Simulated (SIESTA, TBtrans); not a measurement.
# Green-function transport: two Pd(100) faces with their outer planes 2.6 Å apart, first of a series, part 2 of 3

How does the conductance change along a series of junctions, the first being two Pd(100) faces with their outer planes 2.6 Å apart? The current runs along the third cell vector; the first and last atoms are layers of the leads.

SIESTA 5.4.2 and TBtrans 5.4.2; PBE, numerical atomic orbitals (DZP), PseudoDojo norm-conserving files converted to PSML; Green functions with half-infinite leads (the session's first sound run).

So far. Step 2 (One principal layer of the lead): SIESTA lists orbital radii in bohr. The longest on the lead's atoms, 7.50 bohr, is 3.97 Å, so two such orbitals overlap up to 7.94 Å; the nearest atoms of layers two apart are 10.05 Å apart. The projectors of the pseudopotentials let the Hamiltonian reach a little farther than the overlap. Step 3 (Self-consistent junction, 0 V, case gap 2.6 Å): This run is periodic; the leads' self-energies come in only at the next step.

In doubt: a PseudoDojo file used here is known to give poor structures and forces, which bears on pressures, cells, forces and phonons.

**4. Transmission at zero bias, case gap 2.6 Å**

This step: PBE, numerical atomic orbitals (DZP), PseudoDojo norm-conserving files converted to PSML; Hamiltonian of the periodic cell between leads' self-energies (TBtrans 5.4.2).

With the Hamiltonian fixed, the transmission follows on an energy grid along the real axis; no further self-consistency is needed.

Input file TBT.fdf:

```
TS.Voltage 0 eV
TBT.HS DEV.TSHS
%block TBT.k
  18 0 0 0.0
  0 18 0 0.0
  0 0 1 0.0
%endblock TBT.k
%block TBT.Contour.line
  from -1.02 eV to 1.02 eV
  delta 0.04 eV
  method mid-rule
%endblock TBT.Contour.line
TBT.T.Bulk true
TBT.DOS.Gf true
TBT.T.Eig 0
TBT.Elecs.Eta 0.0001 eV
%include DEV.fdf
```

Started as:

```
> OMP_NUM_THREADS=1 mpirun -n 4 tbtrans TBT.fdf > s0.tbt0.out
```

Output:

```text
[set-up: chosen lines alone; mixer, timer, moment and ruler lines and repeats of a warning are left out throughout]
                           *  WELCOME TO TBtrans  *
reinit: Reading from file TBT.fdf
reinit: System Label: DEV
tbt: Number of transport k-points = 164
tbt: Electronic temperature (reference)             =  300.0000 K
tbt: No applied bias
tbt:           >> Electrodes <<
tbt: >> Left
tbt:   Chemical shift                               =    0.000000 eV
tbt:   Electronic temperature                       =  300.000000 K
tbt:   Electrode self-energy imaginary Eta          =  0.1000E-03 eV
tbt: >> Right
tbt:   Chemical shift                               =    0.000000 eV
tbt:   Electronic temperature                       =  300.000000 K
tbt:   Electrode self-energy imaginary Eta          =  0.1000E-03 eV
ts:              >> TBtrans contour <<
 Left principal cell is perfect!
 Right principal cell is perfect!
Region (4): [A]-device
  [ 5 -- 8 ]
  [ 1 -- 4 ]
  [ 5 -- 8 ]
  [ 9 -- 12 ]
  [ 5 -- 8 ]
Region (2): [TRI] device region
tbt: [memory] sum of electrode and sparse: 5.343 MB
tbt: Estimated file size of DEV.TBT.nc: 7.380 MB
[...]
Currents (ensure entire Fermi function window):
Left -> Right, V [V] / I [A]:  0.00000     V /  0.00000     A
Left -> Right, V [V] / P [W]:  0.00000     V /  0.00000     W
```

Run time: 84 s. Hardware: 4 MPI ranks of Arm Neoverse V2, shared host; peak memory 0.19 GiB.

Numbers from this step:

* transmission at the Fermi level: 0.9197
* open channels of the lead: 1.617
* conductance: 0.9498 G₀
* conductance per area: 9.48e14 S/m²
* thermopower: 22.19 μV/K

One spin. Transmission against energy, zero at the Fermi level:

| energy (eV) | transmission |
| --- | --- |
| -1.000 | 1.26 |
| -0.960 | 1.18 |
| -0.880 | 1.14 |
| -0.840 | 1.15 |
| -0.800 | 1.17 |
| -0.720 | 1.27 |
| -0.680 | 1.33 |
| -0.640 | 1.38 |
| -0.560 | 1.43 |
| -0.520 | 1.46 |
| -0.440 | 1.54 |
| -0.400 | 1.52 |
| -0.360 | 1.53 |
| -0.280 | 1.57 |
| -0.240 | 1.47 |
| -0.200 | 1.49 |
| -0.120 | 1.39 |
| -0.080 | 1.22 |
| -0.040 | 1.08 |
| 0.000 | 0.920 |
| 0.040 | 0.834 |
| 0.080 | 0.740 |
| 0.120 | 0.716 |
| 0.200 | 0.649 |
| 0.240 | 0.588 |
| 0.280 | 0.566 |
| 0.360 | 0.570 |
| 0.400 | 0.585 |
| 0.440 | 0.599 |
| 0.520 | 0.557 |
| 0.560 | 0.560 |
| 0.640 | 0.584 |
| 0.680 | 0.597 |
| 0.720 | 0.614 |
| 0.800 | 0.629 |
| 0.840 | 0.633 |
| 0.880 | 0.639 |
| 0.960 | 0.650 |
| 1.000 | 0.657 |

At the mean Fermi level; k in fractions of b1, b2. Transmission by k, the first 40 of 164 rows:

| k1 | k2 | weight | t |
| --- | --- | --- | --- |
| -0.4444 | 0 | 0.006173 | 4.21e-7 |
| -0.3889 | 0 | 0.006173 | 1.64 |
| -0.3333 | 0 | 0.006173 | 1.588 |
| -0.2778 | 0 | 0.006173 | 1.71 |
| -0.2222 | 0 | 0.006173 | 1.557 |
| -0.1667 | 0 | 0.006173 | 1.524 |
| -0.1111 | 0 | 0.006173 | 1.582 |
| -0.05556 | 0 | 0.006173 | 2.193 |
| 0 | 0 | 0.003086 | 2.246 |
| 0.5 | 0 | 0.003086 | 3.15e-6 |
| -0.4444 | 0.05556 | 0.006173 | 6.14e-7 |
| -0.3889 | 0.05556 | 0.006173 | 2.54e-7 |
| -0.3333 | 0.05556 | 0.006173 | 0.9662 |
| -0.2778 | 0.05556 | 0.006173 | 0.9831 |
| -0.2222 | 0.05556 | 0.006173 | 1.399 |
| -0.1667 | 0.05556 | 0.006173 | 1.469 |
| -0.1111 | 0.05556 | 0.006173 | 1.52 |
| -0.05556 | 0.05556 | 0.006173 | 1.577 |
| 0 | 0.05556 | 0.006173 | 2.193 |
| 0.05556 | 0.05556 | 0.006173 | 1.577 |
| 0.1111 | 0.05556 | 0.006173 | 1.52 |
| 0.1667 | 0.05556 | 0.006173 | 1.469 |
| 0.2222 | 0.05556 | 0.006173 | 1.399 |
| 0.2778 | 0.05556 | 0.006173 | 0.9831 |
| 0.3333 | 0.05556 | 0.006173 | 0.9662 |
| 0.3889 | 0.05556 | 0.006173 | 2.54e-7 |
| 0.4444 | 0.05556 | 0.006173 | 6.14e-7 |
| 0.5 | 0.05556 | 0.006173 | 6.25e-6 |
| -0.4444 | 0.1111 | 0.006173 | 1.55e-6 |
| -0.3889 | 0.1111 | 0.006173 | 3.69e-8 |
| -0.3333 | 0.1111 | 0.006173 | 0.9274 |
| -0.2778 | 0.1111 | 0.006173 | 0.9521 |
| -0.2222 | 0.1111 | 0.006173 | 1.557 |
| -0.1667 | 0.1111 | 0.006173 | 1.559 |
| -0.1111 | 0.1111 | 0.006173 | 1.576 |
| -0.05556 | 0.1111 | 0.006173 | 1.52 |
| 0 | 0.1111 | 0.006173 | 1.582 |
| 0.05556 | 0.1111 | 0.006173 | 1.52 |
| 0.1111 | 0.1111 | 0.006173 | 1.576 |
| 0.1667 | 0.1111 | 0.006173 | 1.559 |

Mulliken DOS an atom, one spin over height of the atomic layer and energy from the Fermi level.

Ten even steps from '0' (0.10 states/eV) to '9' (2.44 states/eV), each cell a mean:
```
0000
0000
0000
0000
0000
0000
0000
0000
0000
2112
4334
6446
9779
5555
4444
3443
3443
3443
3443
2552
2332
3443
```
Columns: height of the atomic layer (Å) from 8.87 to 15.4 (not evenly spaced); rows upwards: energy from the Fermi level (eV) from -1 to 1.

One spin. The open channels of the lead by energy, zero at the Fermi level:

| energy (eV) | open channels of the lead |
| --- | --- |
| -1.000 | 2.28 |
| -0.920 | 2.10 |
| -0.880 | 2.05 |
| -0.800 | 2.21 |
| -0.720 | 2.22 |
| -0.640 | 2.34 |
| -0.600 | 2.23 |
| -0.520 | 2.21 |
| -0.440 | 2.42 |
| -0.360 | 2.38 |
| -0.320 | 2.32 |
| -0.240 | 2.27 |
| -0.160 | 2.50 |
| -0.120 | 2.39 |
| -0.040 | 1.89 |
| 0.000 | 1.62 |
| 0.040 | 1.40 |
| 0.120 | 1.10 |
| 0.160 | 0.903 |
| 0.240 | 0.718 |
| 0.320 | 0.595 |
| 0.360 | 0.595 |
| 0.440 | 0.645 |
| 0.520 | 0.632 |
| 0.600 | 0.632 |
| 0.640 | 0.657 |
| 0.720 | 0.682 |
| 0.800 | 0.682 |
| 0.880 | 0.707 |
| 0.920 | 0.707 |
| 1.000 | 0.756 |

One spin; device region. Density of states, device against energy, zero at the Fermi level; read off at these points:

| energy (eV) | density of states, device (states/eV) |
| --- | --- |
| -1.000 | 4.34 |
| -0.960 | 3.64 |
| -0.880 | 3.39 |
| -0.840 | 3.54 |
| -0.800 | 3.44 |
| -0.760 | 5.80 |
| -0.720 | 4.07 |
| -0.680 | 3.88 |
| -0.640 | 4.23 |
| -0.560 | 3.56 |
| -0.520 | 4.11 |
| -0.440 | 4.39 |
| -0.400 | 4.34 |
| -0.360 | 4.61 |
| -0.280 | 4.76 |
| -0.240 | 5.47 |
| -0.200 | 5.51 |
| -0.120 | 12.4 |
| -0.080 | 5.97 |
| -0.040 | 5.53 |
| 0.000 | 5.06 |
| 0.040 | 4.02 |
| 0.080 | 2.53 |
| 0.120 | 2.59 |
| 0.200 | 1.71 |
| 0.240 | 0.784 |
| 0.280 | 0.459 |
| 0.360 | 0.450 |
| 0.400 | 0.555 |
| 0.440 | 0.581 |
| 0.520 | 1.81 |
| 0.560 | 0.613 |
| 0.640 | 0.499 |
| 0.680 | 0.480 |
| 0.720 | 0.465 |
| 0.800 | 0.431 |
| 0.840 | 0.418 |
| 0.880 | 0.417 |
| 0.960 | 0.407 |
| 1.000 | 0.439 |

The conductance is 0.950 G0. By hand: With G0 = 2e²/h = 77.48 µS, G = 0.950 × 77.48 µS = 73.6 µS, a resistance of 13.6 kΩ a cell. Mott's formula S = −(π²k²T/3e) d ln T/dE has the factor 7.33 µV/K × eV at 300 K; T(−0.05 eV) = 1.113 and T(+0.05 eV) = 0.8106 give a slope of -3.17 per eV and S ≈ 23.2 µV/K, against 22.2 from the full integral. Per area that is a resistance of 0.00105 Ω µm², or 0.444 fΩ m² once the contact resistance of the lead's 1.640 channels (thermal mean) is taken off.

**5. Self-consistent junction, 0 V, case gap 3.1 Å**

This step: PBE, numerical atomic orbitals (DZP), PseudoDojo norm-conserving files converted to PSML; periodic run of the junction (SIESTA 5.4.2).

Changed here: gap 3.1 Å.

Input file DEV.fdf:

```
SystemLabel DEV
NumberOfAtoms 12
NumberOfSpecies 1
%block ChemicalSpeciesLabel
  1 46 Pd
%endblock ChemicalSpeciesLabel
LatticeConstant 1.0 Ang
%block LatticeVectors
  2.786001 0.000000 0.000000
  0.000000 2.786001 0.000000
  0.000000 0.000000 24.770000
%endblock LatticeVectors
AtomicCoordinatesFormat Ang
%block AtomicCoordinatesAndAtomicSpecies
  0.000000 0.000000 0.985000 1
  1.393000 1.393000 2.955000 1
  0.000000 0.000000 4.925000 1
  1.393000 1.393000 6.895000 1
  0.000000 0.000000 8.865000 1
  1.393000 1.393000 10.835000 1
  0.000000 0.000000 13.935000 1
  1.393000 1.393000 15.905000 1
  0.000000 0.000000 17.875000 1
  1.393000 1.393000 19.845000 1
  0.000000 0.000000 21.815000 1
  1.393000 1.393000 23.785000 1
%endblock AtomicCoordinatesAndAtomicSpecies
XC.Functional GGA
XC.Authors PBE
PAO.BasisSize DZP
PAO.EnergyShift 0.01 Ry
PAO.SplitNorm 0.15
Mesh.Cutoff 300 Ry
ElectronicTemperature 300 K
Spin non-polarized
MaxSCFIterations 200
SCF.MustConverge true
SCF.DM.Tolerance 0.0001
SCF.H.Tolerance 0.001 eV
SCF.Mixer.Method Pulay
SCF.Mixer.Weight 0.05
SCF.Mixer.History 10
WriteMullikenPop 1
%block kgrid.MonkhorstPack
  10 0 0 0.0
  0 10 0 0.0
  0 0 2 0.0
%endblock kgrid.MonkhorstPack
%block TS.Elecs
  Left
  Right
%endblock TS.Elecs
%block TS.Elec.Left
  HS ELEC.TSHS
  DM-init bulk
  chemical-potential Left
  semi-inf-direction -A3
  electrode-position 1
  bulk true
  Eta 0.0001 eV
  Out-of-core false
  tbt.Out-of-core false
%endblock TS.Elec.Left
%block TS.Elec.Right
  HS ELEC.TSHS
  DM-init bulk
  chemical-potential Right
  semi-inf-direction +A3
  electrode-position end -1
  bulk true
  Eta 0.0001 eV
  Out-of-core false
  tbt.Out-of-core false
%endblock TS.Elec.Right
%block TS.ChemPots
  Left
  Right
%endblock TS.ChemPots
%block TS.ChemPot.Left
  mu V/2
  contour.eq
    begin
      C-Left
      T-Left
    end
%endblock TS.ChemPot.Left
%block TS.Contour.C-Left
  part circle
  from -110.0 eV + V/2 to -10 kT + V/2
  points 40
  method g-legendre
%endblock TS.Contour.C-Left
%block TS.Contour.T-Left
  part tail
  from prev to inf
  points 10
  method g-fermi
%endblock TS.Contour.T-Left
%block TS.ChemPot.Right
  mu -V/2
  contour.eq
    begin
      C-Right
      T-Right
    end
%endblock TS.ChemPot.Right
%block TS.Contour.C-Right
  part circle
  from -110.0 eV - V/2 to -10 kT - V/2
  points 40
  method g-legendre
%endblock TS.Contour.C-Right
%block TS.Contour.T-Right
  part tail
  from prev to inf
  points 10
  method g-fermi
%endblock TS.Contour.T-Right
TS.Elecs.Neglect.Principal true
TS.Contours.Eq.Pole 2.5 eV
%block TS.Contours.nEq
  neq
%endblock TS.Contours.nEq
%block TS.Contour.nEq.neq
  part line
  from -|V|/2 - 5 kT to |V|/2 + 5 kT
  delta 0.02 eV
  method mid-rule
%endblock TS.Contour.nEq.neq
Diag.ParallelOverK true
SaveElectrostaticPotential true
DM.UseSaveDM true
SolutionMethod diagon
TS.HS.Save true
```

Started as:

```
> OMP_NUM_THREADS=1 mpirun -n 4 siesta DEV.fdf > s1.scf0.out
```

Output:

```text
[...]
initatomlists: Number of atoms, orbitals, and projectors:     12   228   216
siesta: k-grid: Number of k-points = 116
Attempting to read DM from file... Failed...
InitMesh: MESH = 30 x 30 x 270 = 243000
[...]
iscf     Eharris(eV)        E_KS(eV)     FreeEng(eV)     dDmax    Ef(eV) dHmax(eV)
[...]
scf:   26   -44229.271710   -44229.271717   -44229.335050  0.000037 -5.550679  0.004921
   scf:   27   -44229.271719   -44229.271718   -44229.335051  0.000049 -5.550743  0.001172
   scf:   28   -44229.271718   -44229.271718   -44229.335051  0.000006 -5.550769  0.001092
   scf:   29   -44229.271730   -44229.271724   -44229.335051  0.000028 -5.550754  0.000547
[...]
SCF Convergence by DM+H criterion
max |DM_out - DM_in|         :     0.0000281172
max |H_out - H_in|      (eV) :     0.0005472447
SCF cycle converged after 29 iterations
siesta:         Total =  -44229.271724
siesta:         Fermi =      -5.550754
Job completed
```

Wall time 57 s (4 MPI ranks); peak memory 0.86 GiB.

Counted from each run's Fermi level, the end layer's on-site energies lie 0.0027 eV from those of the bulk electrode, a small step on average.

**6. Transmission at zero bias, case gap 3.1 Å**

This step: PBE, numerical atomic orbitals (DZP), PseudoDojo norm-conserving files converted to PSML; Hamiltonian of the periodic cell between leads' self-energies (TBtrans 5.4.2).

TBT.fdf is that of step 4.

Started as:

```
> OMP_NUM_THREADS=1 mpirun -n 4 tbtrans TBT.fdf > s1.tbt0.out
```

Output:

```text
[set-up: chosen lines alone; mixer, timer, moment and ruler lines and repeats of a warning are left out throughout]
                           *  WELCOME TO TBtrans  *
reinit: Reading from file TBT.fdf
reinit: System Label: DEV
tbt: Number of transport k-points = 164
tbt: Electronic temperature (reference)             =  300.0000 K
tbt: No applied bias
tbt:           >> Electrodes <<
tbt: >> Left
tbt:   Chemical shift                               =    0.000000 eV
tbt:   Electronic temperature                       =  300.000000 K
[...]
tbt:   Chemical shift                               =    0.000000 eV
tbt:   Electronic temperature                       =  300.000000 K
tbt:   Electrode self-energy imaginary Eta          =  0.1000E-03 eV
ts:              >> TBtrans contour <<
 Left principal cell is perfect!
 Right principal cell is perfect!
Region (4): [A]-device
  [ 5 -- 8 ]
  [ 1 -- 4 ]
  [ 5 -- 7 ]
  [ 9 -- 12 ]
  [ 6 -- 8 ]
Region (3): [TRI] device region
tbt: [memory] sum of electrode and sparse: 5.227 MB
tbt: Estimated file size of DEV.TBT.nc: 7.380 MB
[...]
Currents (ensure entire Fermi function window):
Left -> Right, V [V] / I [A]:  0.00000     V /  0.00000     A
Left -> Right, V [V] / P [W]:  0.00000     V /  0.00000     W
```

Wall time 83 s (4 MPI ranks); peak memory 0.19 GiB.

One spin. Transmission against energy, zero at the Fermi level:

energy (eV), transmission and a bar from the least value:
```
   -1.000      0.721 ###############
   -0.960      0.712 ##############
   -0.880      0.684 ############
   -0.840      0.668 ###########
   -0.800      0.690 #############
   -0.720      0.746 ################
   -0.680      0.801 ####################
   -0.640      0.833 ######################
   -0.560      0.897 ##########################
   -0.520      0.918 ###########################
   -0.480      0.969 ##############################
   -0.440      0.955 #############################
   -0.400      0.955 #############################
   -0.360      0.940 ############################
   -0.280      0.952 #############################
   -0.240      0.888 #########################
   -0.200      0.918 ###########################
   -0.120      0.802 ####################
   -0.080      0.718 ###############
   -0.040      0.641 ##########
    0.000      0.552 ####
    0.040      0.532 ###
    0.080      0.516 ##
    0.120      0.516 ##
    0.200      0.502 #
    0.240      0.491 #
    0.280      0.487 
    0.360      0.492 #
    0.400      0.496 #
    0.440      0.503 #
    0.520      0.482 
    0.560      0.483 
    0.640      0.498 #
    0.680      0.505 #
    0.720      0.513 ##
    0.800      0.524 ###
    0.840      0.528 ###
    0.880      0.533 ###
    0.960      0.540 ####
    1.000      0.544 ####
```

The conductance is 0.582 G0, 0.61 times that of the case gap 2.6 Å. Per area that is a resistance of 0.00172 Ω µm², or 1.11 fΩ m² once the contact resistance of the lead's 1.640 channels (thermal mean) is taken off.

**7. The junction at zero bias, case gap 3.6 Å**

This step: PBE, numerical atomic orbitals (DZP), PseudoDojo norm-conserving files converted to PSML; periodic run of the junction (SIESTA 5.4.2).

Changed here: gap 3.6 Å.

Changes to DEV.fdf since step 5:

```diff
@@ -10,3 +10,3 @@
   0.000000 2.786001 0.000000
-  0.000000 0.000000 24.770000
+  0.000000 0.000000 25.270000
 %endblock LatticeVectors
@@ -20,8 +20,8 @@
   1.393000 1.393000 10.835000 1
-  0.000000 0.000000 13.935000 1
-  1.393000 1.393000 15.905000 1
-  0.000000 0.000000 17.875000 1
-  1.393000 1.393000 19.845000 1
-  0.000000 0.000000 21.815000 1
-  1.393000 1.393000 23.785000 1
+  0.000000 0.000000 14.435000 1
+  1.393000 1.393000 16.405000 1
+  0.000000 0.000000 18.375000 1
+  1.393000 1.393000 20.345000 1
+  0.000000 0.000000 22.315000 1
+  1.393000 1.393000 24.285000 1
 %endblock AtomicCoordinatesAndAtomicSpecies
```

Started as:

```
> OMP_NUM_THREADS=1 mpirun -n 4 siesta DEV.fdf > s2.scf0.out
```

Output:

```text
[...]
initatomlists: Number of atoms, orbitals, and projectors:     12   228   216
siesta: k-grid: Number of k-points = 116
Attempting to read DM from file... Failed...
InitMesh: MESH = 30 x 30 x 270 = 243000
[...]
iscf     Eharris(eV)        E_KS(eV)     FreeEng(eV)     dDmax    Ef(eV) dHmax(eV)
[...]
scf:   24   -44228.926305   -44228.926309   -44228.988370  0.000044 -5.534744  0.003545
   scf:   25   -44228.926338   -44228.926324   -44228.988371  0.000077 -5.534663  0.003116
   scf:   26   -44228.926325   -44228.926324   -44228.988371  0.000037 -5.534647  0.001398
   scf:   27   -44228.926326   -44228.926325   -44228.988371  0.000015 -5.534638  0.000901
[...]
SCF Convergence by DM+H criterion
max |DM_out - DM_in|         :     0.0000150701
max |H_out - H_in|      (eV) :     0.0009010329
SCF cycle converged after 27 iterations
siesta:         Total =  -44228.926325
siesta:         Fermi =      -5.534638
Job completed
```

Elapsed: 53 s, on 4 MPI ranks; peak memory 0.86 GiB.

Counted from each run's Fermi level, the end layer's on-site energies lie 0.0031 eV from those of the bulk electrode, a small step on average.

**8. T(E) at 0 V, case gap 3.6 Å**

This step: PBE, numerical atomic orbitals (DZP), PseudoDojo norm-conserving files converted to PSML; Hamiltonian of the periodic cell between leads' self-energies (TBtrans 5.4.2).

TBT.fdf is that of step 6.

Started as:

```
> OMP_NUM_THREADS=1 mpirun -n 4 tbtrans TBT.fdf > s2.tbt0.out
```

Output:

```text
[set-up: chosen lines alone; mixer, timer, moment and ruler lines and repeats of a warning are left out throughout]
                           *  WELCOME TO TBtrans  *
reinit: Reading from file TBT.fdf
reinit: System Label: DEV
tbt: Number of transport k-points = 164
tbt: Electronic temperature (reference)             =  300.0000 K
tbt: No applied bias
tbt:           >> Electrodes <<
tbt: >> Left
tbt:   Chemical shift                               =    0.000000 eV
tbt:   Electronic temperature                       =  300.000000 K
[...]
tbt:   Chemical shift                               =    0.000000 eV
tbt:   Electronic temperature                       =  300.000000 K
tbt:   Electrode self-energy imaginary Eta          =  0.1000E-03 eV
ts:              >> TBtrans contour <<
 Left principal cell is perfect!
 Right principal cell is perfect!
Region (4): [A]-device
  [ 5 -- 8 ]
  [ 1 -- 4 ]
  [ 5 -- 7 ]
  [ 9 -- 12 ]
  [ 6 -- 8 ]
Region (3): [TRI] device region
tbt: [memory] sum of electrode and sparse: 5.175 MB
tbt: Estimated file size of DEV.TBT.nc: 7.380 MB
[...]
Currents (ensure entire Fermi function window):
Left -> Right, V [V] / I [A]:  0.00000     V /  0.00000     A
Left -> Right, V [V] / P [W]:  0.00000     V /  0.00000     W
```

Run time: 83 s. Hardware: 4 MPI ranks; peak memory 0.2 GiB.

One spin. Transmission against energy, zero at the Fermi level:

energy (eV), transmission and a bar from the least value:
```
   -1.000      0.436 #########
   -0.960      0.465 ############
   -0.920      0.427 ########
   -0.880      0.441 #########
   -0.800      0.424 ########
   -0.720      0.500 ################
   -0.640      0.577 ########################
   -0.600      0.579 ########################
   -0.520      0.619 ############################
   -0.480      0.638 ##############################
   -0.440      0.632 #############################
   -0.360      0.620 ############################
   -0.320      0.577 ########################
   -0.240      0.587 #########################
   -0.160      0.562 ######################
   -0.120      0.503 ################
   -0.040      0.414 #######
    0.000      0.359 #
    0.040      0.370 ##
    0.120      0.363 #
    0.160      0.362 #
    0.240      0.359 #
    0.320      0.358 #
    0.360      0.358 #
    0.440      0.360 #
    0.520      0.351 
    0.600      0.358 #
    0.640      0.361 #
    0.720      0.367 ##
    0.800      0.373 ##
    0.880      0.379 ###
    0.920      0.381 ###
    1.000      0.386 ####
```

The conductance is 0.384 G0, 0.40 times that of the case gap 2.6 Å. Per area that is a resistance of 0.00261 Ω µm², or 2.00 fΩ m² once the contact resistance of the lead's 1.640 channels (thermal mean) is taken off.

[end of part 2 of 3]

[Logs are printed without paths, hosts, clocks, repeated set-up lines and the standing remarks that a program may print on its own settings, such as how far it seeks lower states.]

[Hosts, paths, dates, database ids (printed as entryN), source tags and the programs' standing remarks are cut or masked in the printed files.]

[The hand estimate by Mott's formula is printed only where it lies within 25 % of the full integral.]
